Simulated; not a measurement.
**Phonon-limited resistivity of ScSiB in the AlB2 type**

Wanted: the electron–phonon coupling λ, α²F(ω) and the phonon-limited resistivity of ScSiB in the AlB2 type, on meshes from cheap to dear.

Method: DFT PBE, scalar-relativistic, plane waves, PAW; PAW set soft_1.

This is a report of a sequence of runs, with most program output left out.

The structure was built from a prototype and need not be the compound's stable phase.

**1. The starting structure**

Symmetry: P-6m2, No. 187, hexagonal system. The conventional cell has a = 3.853 Å, b = 3.853 Å, c = 4.046 Å, α = 90.00°, β = 90.00°, γ = 120.00°. Nearest to Sc lie 6 B at 3.01 Å and 6 Si at 3.01 Å. Nearest to B lie 3 Si at 2.22 Å and 6 Sc at 3.01 Å. Nearest to Si lie 3 B at 2.22 Å and 6 Sc at 3.01 Å. Farther neighbours are not listed.

**2. Rough relaxation**

Large forces or a large pressure at the start call for a first relaxation with loose thresholds.

input.yaml

```yaml
crystal:
  lattice:
    - [3.85342, 0.0, 0.0]
    - [-1.92671, 3.33716, 0.0]
    - [0.0, 0.0, 4.04609]
  atoms:
    - { symbol: Sc, position: [0.0, 0.0, 0.0] }
    - { symbol: B, position: [0.33333333, 0.66666667, 0.5] }
    - { symbol: Si, position: [0.66666667, 0.33333333, 0.5] }
kpoints:
  mp_grid: { grid: [6, 6, 6] }
hamiltonian:
  xc: pbe
  pseudopotentials: { kind: paw, paw: { folder: soft_1 } }
scf:
  occupations: { method: gaussian, width: 0.1 }
output:
  forces: true
  stress: true
  eigenvalues: true
relax:
  adjacent_minimum: "off"
  f_tol: 0.05
  max_steps: 80
  cell: { stress_tol: 0.5 }
```

The run is started by

```sh
> dft run input.yaml --threads 4 --pin off --max-ram 12288MiB --backend cpu --events-out ev --progress --plain --runs-dir out
```

Wall time 3.6 s (4 threads of INTEL XEON PLATINUM 8581C at 2.10GHz (Emerald Rapids), shared host); peak memory 0.42 GiB; 12 s of CPU time.

Relaxation path:

| step | energy less that of the first step (eV) | largest force component (eV/Å) | pressure (GPa) | volume (Å³) |
| --- | --- | --- | --- | --- |
| 1 | 0.0000 | 0.0000 | -23.69 | 52.03 |
| 2 | -0.8953 | 0.0000 | -16.40 | 45.30 |
| 3 | -1.2619 | 0.0000 | -1.30 | 39.65 |
| 4 | -1.2642 | 0.0000 | 0.30 | 39.10 |
| 5* | -1.2628 | 0.0000 | 0.27 | 39.10 |

Relaxation steps marked * repeat the geometry before them on a plane-wave basis chosen anew for their cell, so energy and pressure can jump there.

Forces are held to the 12 operations that the run works with; a distortion that breaks them can't arise in this run.

| conventional cell, symmetrised | before | after | change |
| --- | --- | --- | --- |
| a (Å) | 3.853 | 3.473 | -9.9 % |
| b (Å) | 3.853 | 3.473 | -9.9 % |
| c (Å) | 4.046 | 3.744 | -7.5 % |
| volume (Å³/atom) | 17.34 | 13.03 | -24.8 % |

Final coordinates:

```
Sc B Si
1.0
     3.47266    0.00000    0.00000
    -1.73633    3.00741    0.00000
     0.00000    0.00000    3.74421
Sc B Si
1 1 1
Direct
  0.00000 0.00000 0.00000
  0.33333 0.66667 0.50000
  0.66667 0.33333 0.50000
```

Numbers from this step:

* pressure: 0.2739 GPa
* volume per atom: 13.03 Å³/atom
* metallic on mesh: yes
* gap on the k-mesh: 0 eV

The largest force is now zero by symmetry and the largest stress component 0.32 GPa.

**3. Relaxation**

The structure is brought to rest under this functional.

input.yaml, the sections that differ from step 2:

```yaml
crystal:
  lattice:
    - [3.4726620727, 0.0, 0.0]
    - [-1.7363310363, 3.0074135737, 0.0]
    - [0.0, 0.0, 3.744214679]
  atoms:
    - { symbol: Sc, position: [0.0, 0.0, 0.0] }
    - { symbol: B, position: [0.3333333333, 0.6666666667, 0.5] }
    - { symbol: Si, position: [0.6666666667, 0.3333333333, 0.5] }
kpoints:
  mp_grid: { grid: [12, 12, 8] }
relax:
  adjacent_minimum: "off"
  f_tol: 0.005
  max_steps: 80
  cell: { stress_tol: 0.05 }
# hamiltonian, scf, output: as in step 2
```

It took 5.8 s on 4 threads; peak memory 0.48 GiB; 21 s of CPU time.

Little changed from the start: no atom moved by 0.005 Å and no cell edge by 0.1 %.

Numbers from this step:

```
pressure        : -0.003512 GPa
volume per atom : 13.06 Å³/atom
```

The largest force is now zero by symmetry and the largest stress component 0.0069 GPa.

**4. Tight relaxation**

No force is left; the cell is relaxed once more with another smearing and tight thresholds.

input.yaml, the sections that differ from step 3:

```yaml
crystal:
  lattice:
    - [3.4745415917, 0.0, 0.0]
    - [-1.7372707958, 3.0090412849, 0.0]
    - [0.0, 0.0, 3.7463957518]
  atoms:
    - { symbol: Sc, position: [0.0, 0.0, 0.0] }
    - { symbol: B, position: [0.3333333333, 0.6666666667, 0.5] }
    - { symbol: Si, position: [0.6666666667, 0.3333333333, 0.5] }
kpoints:
  mp_grid: { grid: [9, 9, 8] }
scf:
  occupations: { method: methfessel_paxton, width: 0.2 }
relax:
  adjacent_minimum: "off"
  f_tol: 0.001
  max_steps: 60
  cell: { stress_tol: 0.01 }
# hamiltonian, output: as in step 3
```

Elapsed: 3.8 s, on 4 threads; peak memory 0.41 GiB; 14 s of CPU time.

The steps of the relaxation:

| step | energy less that of the first step (eV) | largest force component (eV/Å) | pressure (GPa) | volume (Å³) |
| --- | --- | --- | --- | --- |
| 1 | 0.0000 | 0.0000 | 0.00 | 39.17 |
| 2 | -0.0001 | 0.0000 | 0.10 | 39.11 |
| 3 | -0.0001 | 0.0000 | 0.01 | 39.14 |
| 4 | -0.0001 | 0.0000 | 0.01 | 39.14 |

The log counts 1 steps on a newly chosen plane-wave basis, not all of them marked here; energy and pressure can jump at such steps.

| conventional cell, symmetrised | before | after | change |
| --- | --- | --- | --- |
| a (Å) | 3.475 | 3.477 | +0.1 % |
| b (Å) | 3.475 | 3.477 | +0.1 % |
| c (Å) | 3.746 | 3.739 | -0.2 % |
| volume (Å³/atom) | 13.06 | 13.05 | -0.1 % |

Final coordinates:

```
Sc B Si
1.0
     3.47675    0.00000    0.00000
    -1.73837    3.01095    0.00000
     0.00000    0.00000    3.73859
Sc B Si
1 1 1
Direct
  0.00000 0.00000 0.00000
  0.33333 0.66667 0.50000
  0.66667 0.33333 0.50000
```

Numbers from this step:

* pressure: 0.006909 GPa
* volume per atom: 13.05 Å³/atom

The largest force is now zero by symmetry and the largest stress component 0.0092 GPa, small enough for phonons.

**5. Phonons: q 2×2×2, k 6×6×4**

Couplings are defined for a stable lattice alone, so phonons come first.

input.yaml

```yaml
crystal:
  lattice:
    - [3.4767472544, 0.0, 0.0]
    - [-1.7383736272, 3.0109514449, 0.0]
    - [0.0, 0.0, 3.738589234]
  atoms:
    - { symbol: Sc, position: [0.0, 0.0, 0.0] }
    - { symbol: B, position: [0.3333333333, 0.6666666667, 0.5] }
    - { symbol: Si, position: [0.6666666667, 0.3333333333, 0.5] }
kpoints:
  mp_grid: { grid: [6, 6, 4] }
hamiltonian:
  xc: pbe
  pseudopotentials: { kind: paw, paw: { folder: soft_1 } }
scf:
  occupations: { method: methfessel_paxton, width: 0.2 }
output:
  eigenvalues: true
phonons:
  method: dfpt
  qmesh: [2, 2, 2]
  temperatures: { t_max: 1000, t_step: 50 }
  qpath:
    path:
      - [[0.0, 0.0, 0.0], [0.5, 0.0, 0.0], [0.33333333, 0.33333333, 0.0], [0.0, 0.0, 0.0], [0.0, 0.0, 0.5], [0.5, 0.0, 0.5], [0.33333333, 0.33333333, 0.5], [0.0, 0.0, 0.5]]
      - [[0.5, 0.0, 0.5], [0.5, 0.0, 0.0]]
      - [[0.33333333, 0.33333333, 0.5], [0.33333333, 0.33333333, 0.0]]
    npoints: 10
```

Run time: 11 s. Hardware: 4 threads; peak memory 0.51 GiB; 39 s of CPU time.

Numbers from this step:

| Quantity | Value |
| --- | --- |
| zero point energy | 0.2085 eV/cell |
| share of imaginary modes in the plain interpolation between solved wavevectors | 0 |
| highest frequency, solved or plainly interpolated | 736.9 cm⁻¹ |
| Debye temperature (second moment) | 778 K |

Solved on the 2×2×2 mesh alone; all other wavevectors are interpolated. Phonon branches along the path, in cm⁻¹:

| point | branch 1 | branch 2 | branch 3 | branch 4 | branch 5 | branch 6 | branch 7 | branch 8 | branch 9 |
| --- | --- | --- | --- | --- | --- | --- | --- | --- | --- |
| Γ | 0 | 0 | 0 | 190 | 324 | 324 | 349 | 702 | 702 |
| halfway | 140 | 148 | 218 | 234 | 306 | 336 | 380 | 697 | 701 |
| M | 170 | 224 | 251 | 282 | 302 | 305 | 478 | 690 | 692 |
| halfway | 195 | 238 | 244 | 284 | 295 | 330 | 470 | 670 | 709 |
| K | 220 | 232 | 269 | 272 | 288 | 358 | 462 | 658 | 716 |
| halfway | 168 | 168 | 222 | 244 | 312 | 331 | 393 | 692 | 704 |
| Γ | 0 | 0 | 0 | 190 | 324 | 324 | 349 | 702 | 702 |
| halfway | 124 | 124 | 160 | 259 | 300 | 300 | 337 | 720 | 720 |
| A | 223 | 223 | 236 | 236 | 256 | 300 | 314 | 737 | 737 |
| halfway | 199 | 236 | 238 | 264 | 312 | 341 | 365 | 710 | 726 |
| L | 183 | 237 | 248 | 292 | 323 | 362 | 483 | 659 | 714 |
| halfway | 184 | 215 | 245 | 331 | 345 | 360 | 472 | 656 | 711 |
| H | 183 | 205 | 244 | 340 | 356 | 394 | 454 | 650 | 707 |
| halfway | 196 | 223 | 237 | 298 | 317 | 346 | 381 | 702 | 723 |
| A | 223 | 223 | 236 | 236 | 256 | 300 | 314 | 737 | 737 |
| jump to L | 183 | 237 | 248 | 292 | 323 | 362 | 483 | 659 | 714 |
| halfway | 196 | 208 | 254 | 302 | 304 | 331 | 481 | 675 | 703 |
| M | 170 | 224 | 251 | 282 | 302 | 305 | 478 | 690 | 692 |
| jump to H | 183 | 205 | 244 | 340 | 356 | 394 | 454 | 650 | 707 |
| halfway | 196 | 231 | 234 | 316 | 325 | 380 | 458 | 654 | 712 |
| K | 220 | 232 | 269 | 272 | 288 | 358 | 462 | 658 | 716 |

Lowest modes at the softest wavevector of the mesh. Modes at q = (0.500, 0.500, 0.000), with each element's share of the kinetic energy:

| mode | frequency (cm⁻¹) | Sc % | B % | Si % |
| --- | --- | --- | --- | --- |
| 1 | 169.9 | 80 | 5 | 15 |
| 2 | 223.9 | 50 | 11 | 38 |
| 3 | 250.9 | 99 | 0 | 1 |
| 4 | 282.4 | 0 | 75 | 25 |
| 5 | 302.1 | 49 | 14 | 37 |
| 6 | 305.3 | 20 | 19 | 61 |

Displacements in mode 1 (169.9 cm⁻¹), the largest set to 1, in the home cell:
```
Sc1  0.58  1.00  0.00
B2  -0.29 -0.50  0.00
Si3  0.32  0.55  0.00
```

Displacements in mode 6 (305.3 cm⁻¹), the largest set to 1, in the home cell:
```
Sc1  0.26  0.45  0.00
B2   0.52  0.90  0.00
Si3 -0.58 -1.00  0.00
```

Among the solved wavevectors the lowest mode, translations apart, is 170 cm⁻¹, so these are real on this k mesh.

**6. Electron–phonon run: q 2×2×2, k 6×6×4, scattering 8×8×8**

The cheapest meshes give a first estimate and the cost of a run.

Changes to input.yaml since step 5:

```diff
@@ -28 +28,6 @@
     npoints: 10
+  electrical_resistivity:
+    mesh: [8, 8, 8]
+    temperatures: [20.0, 50.0, 77.0, 100.0, 150.0, 200.0, 300.0, 400.0, 600.0, 800.0]
+  superconductivity: { mesh: [8, 8, 8], eliashberg_equations: false }
+  electron_occupations: "off"
```

Elapsed: 20 s, on 4 threads; peak memory 0.7 GiB; 68 s of CPU time.

Numbers from this step:

- resistivity at 300 K: 19.96 μΩ cm, mean of the axes
- coupling constant λ: 0.1144
- density of states at the Fermi level: 0.1763 states/eV a spin and cell
- log mean phonon energy ħω_log: 33.47 meV
- transport coupling constant λ_tr: 0.1214, 0.1214, 0.1209 (xx, yy, zz)
- Drude plasma energy: 3.111, 3.111, 1.862 eV (xx, yy, zz)
- resistivity times mean free path: 32.36, 32.36, 73.05 × 10⁻¹⁶ Ω m² (xx, yy, zz)
- second-moment phonon energy ħω₂: 42.55 meV

Resistivity, by row:

| T (K) | ρ_xx (μΩ cm) | ρ_yy | ρ_zz | ρ by Ziman's lowest order, mean | ρ by relaxation times, mean | within 2 % of the coarser mesh |
| --- | --- | --- | --- | --- | --- | --- |
| 20 | 2.46e-4 | 2.46e-4 | 0.001383 | 0.01182 | 6.95e-4 | no |
| 50 | 0.08671 | 0.08671 | 0.3386 | 0.3369 | 0.168 | no |
| 77 | 0.5803 | 0.5803 | 1.895 | 1.457 | 1.001 | no |
| 100 | 1.381 | 1.381 | 4.237 | 2.961 | 2.301 | no |
| 150 | 3.774 | 3.774 | 11.15 | 7.037 | 6.169 | no |
| 200 | 6.506 | 6.506 | 18.94 | 11.59 | 10.56 | no |
| 300 | 12.36 | 12.36 | 35.17 | 21.58 | 19.79 | no |
| 400 | 18.5 | 18.5 | 51.76 | 32.61 | 29.32 | no |
| 600 | 31 | 31 | 84.81 | 56.54 | 48.49 | no |
| 800 | 43.25 | 43.25 | 116.2 | 81.75 | 66.93 | no |

By its own test the run is not converged in the mesh. λ = 0.114 and 20.0 μΩ cm at 300 K. The run's own test puts 57 % between its two finest meshes on the component of the resistivity at 300 K that moves most, so it is not converged.

**7. Coupling and resistivity: q 3×3×2, k 9×9×6, scattering 12×12×8**

The next rung changes the q mesh, which sets the reach of the force constants and couplings; the k mesh of the density and its response; the scattering mesh, which samples the Fermi surface.

Changes to input.yaml since step 6:

```diff
@@ -10,3 +10,3 @@
 kpoints:
-  mp_grid: { grid: [6, 6, 4] }
+  mp_grid: { grid: [9, 9, 6] }
 hamiltonian:
@@ -20,3 +20,3 @@
   method: dfpt
-  qmesh: [2, 2, 2]
+  qmesh: [3, 3, 2]
   temperatures: { t_max: 1000, t_step: 50 }
@@ -29,5 +29,4 @@
   electrical_resistivity:
-    mesh: [8, 8, 8]
+    mesh: [12, 12, 8]
     temperatures: [20.0, 50.0, 77.0, 100.0, 150.0, 200.0, 300.0, 400.0, 600.0, 800.0]
-  superconductivity: { mesh: [8, 8, 8], eliashberg_equations: false }
-  electron_occupations: "off"
+  superconductivity: { mesh: [12, 12, 8] }
```

The job ended after 65 s (4 threads; peak memory 0.73 GiB; 4 min of CPU time).

This step gave:

```yaml
zero_point_energy: 0.2099 eV/cell
highest_frequency_solved_or_plainly_interpolated: 738.4 cm⁻¹
debye_temperature_second_moment: 783 K
resistivity_at_300_k: 22.14 μΩ cm, mean of the axes
coupling_constant_lambda: 0.1633
density_of_states_at_the_fermi_level: 0.2485 states/eV a spin and cell
log_mean_phonon_energy_omega_log: 33.56 meV
transport_coupling_constant_lambda_tr: 0.1756, 0.1756, 0.1775 (xx, yy, zz)
drude_plasma_energy: 3.167, 3.167, 2.167 eV (xx, yy, zz)
resistivity_times_mean_free_path: 29.78, 29.78, 50.18 × 10⁻¹⁶ Ω m² (xx, yy, zz)
second_moment_phonon_energy_omega: 44.72 meV
```

Some points of the scattering mesh along the symmetry lines, up to three branches each (those of largest λ), at most 39 rows; the frequencies are those of the scattering step, which can differ from the solved and plainly interpolated ones; single rows converge slowly. Mode couplings:

| q1 | q2 | q3 | branch | ħω (meV) | λ_q | half width (meV) |
| --- | --- | --- | --- | --- | --- | --- |
| 0.3333 | 0.3333 | 0 | 1 | 29.27 | 0.019 | 0.0127 |
| 0.3333 | 0.3333 | 0 | 2 | 29.61 | 0.0468 | 0.032 |
| 0.3333 | 0.3333 | 0 | 3 | 33.75 | 0.00481 | 0.00428 |
| 0 | 0 | 0.375 | 1 | 22.43 | 0.0697 | 0.0274 |
| 0 | 0 | 0.375 | 2 | 22.43 | 0.0697 | 0.0274 |
| 0 | 0 | 0.375 | 3 | 26.4 | 0.175 | 0.0952 |
| 0.4167 | 0.1667 | 0.5 | 1 | 22.32 | 0.0358 | 0.0139 |
| 0.4167 | 0.1667 | 0.5 | 3 | 30.01 | 0.0634 | 0.0446 |
| 0.4167 | 0.1667 | 0.5 | 6 | 44.06 | 0.0359 | 0.0543 |
| 0.5 | 0 | 0.375 | 1 | 22.3 | 0.0217 | 0.00843 |
| 0.5 | 0 | 0.375 | 2 | 29.44 | 0.0258 | 0.0174 |
| 0.5 | 0 | 0.375 | 6 | 43.56 | 0.0215 | 0.0318 |
| 0.3333 | 0.3333 | 0 | 1 | 29.27 | 0.019 | 0.0127 |
| 0.3333 | 0.3333 | 0 | 2 | 29.61 | 0.0468 | 0.032 |
| 0.3333 | 0.3333 | 0 | 3 | 33.75 | 0.00481 | 0.00428 |

Some states were left unconverged by the eigensolver. By its own test the run is not converged in the mesh. λ = 0.163 and 22.1 μΩ cm at 300 K, against 0.114 and 20.0 in the run with q 2×2×2, k 6×6×4, scattering 8×8×8 (+42.7 % and +10.9 %). N(E_F) moves by +41.0 % and the coupling-weighted phonon energy by +5.1 %; λ goes as N/ω², which would give +27.6 % if the matrix elements stayed. The run's own test puts 45 % between its two finest meshes on the component of the resistivity at 300 K that moves most, more than that change. By the run's own test λ moves by 8 % between its two finest scattering meshes.

**8. Electron–phonon run: scattering mesh 18×18×16**

The next rung changes the scattering mesh, which samples the Fermi surface.

Changes to input.yaml since step 7:

```diff
@@ -29,4 +29,4 @@
   electrical_resistivity:
-    mesh: [12, 12, 8]
+    mesh: [18, 18, 16]
     temperatures: [20.0, 50.0, 77.0, 100.0, 150.0, 200.0, 300.0, 400.0, 600.0, 800.0]
-  superconductivity: { mesh: [12, 12, 8] }
+  superconductivity: { mesh: [18, 18, 16] }
```

Wall time 83 s (4 threads); peak memory 1.2 GiB.

Numbers from this step:

```
resistivity at 300 K                 : 22.2 μΩ cm, mean of the axes
coupling constant λ                  : 0.2289
density of states at the Fermi level : 0.3345 states/eV a spin and cell
log mean phonon energy ħω_log        : 32.51 meV
transport coupling constant λ_tr     : 0.2376, 0.2376, 0.251 (xx, yy, zz)
Drude plasma energy                  : 3.062, 3.062, 2.575 eV (xx, yy, zz)
resistivity times mean free path     : 30.36, 30.36, 35.52 × 10⁻¹⁶ Ω m² (xx, yy, zz)
second-moment phonon energy ħω₂      : 45.81 meV
```

Some states were left unconverged by the eigensolver. By its own test the run is not converged in the mesh. λ = 0.229 and 22.2 μΩ cm at 300 K, against 0.163 and 22.1 in the run with q 3×3×2, k 9×9×6, scattering 12×12×8 (+40.2 % and +0.3 %). By the run's own test λ moves by 50 % between its two finest scattering meshes.

(Part 1 of 2 ends here.)

[Logs are printed without paths, hosts, clocks, repeated set-up lines and the standing remarks that a program may print on its own settings, such as how far it seeks lower states.]

[Hosts, paths, dates, database ids (printed as entryN), source tags and the programs' standing remarks are cut or masked in the printed files.]
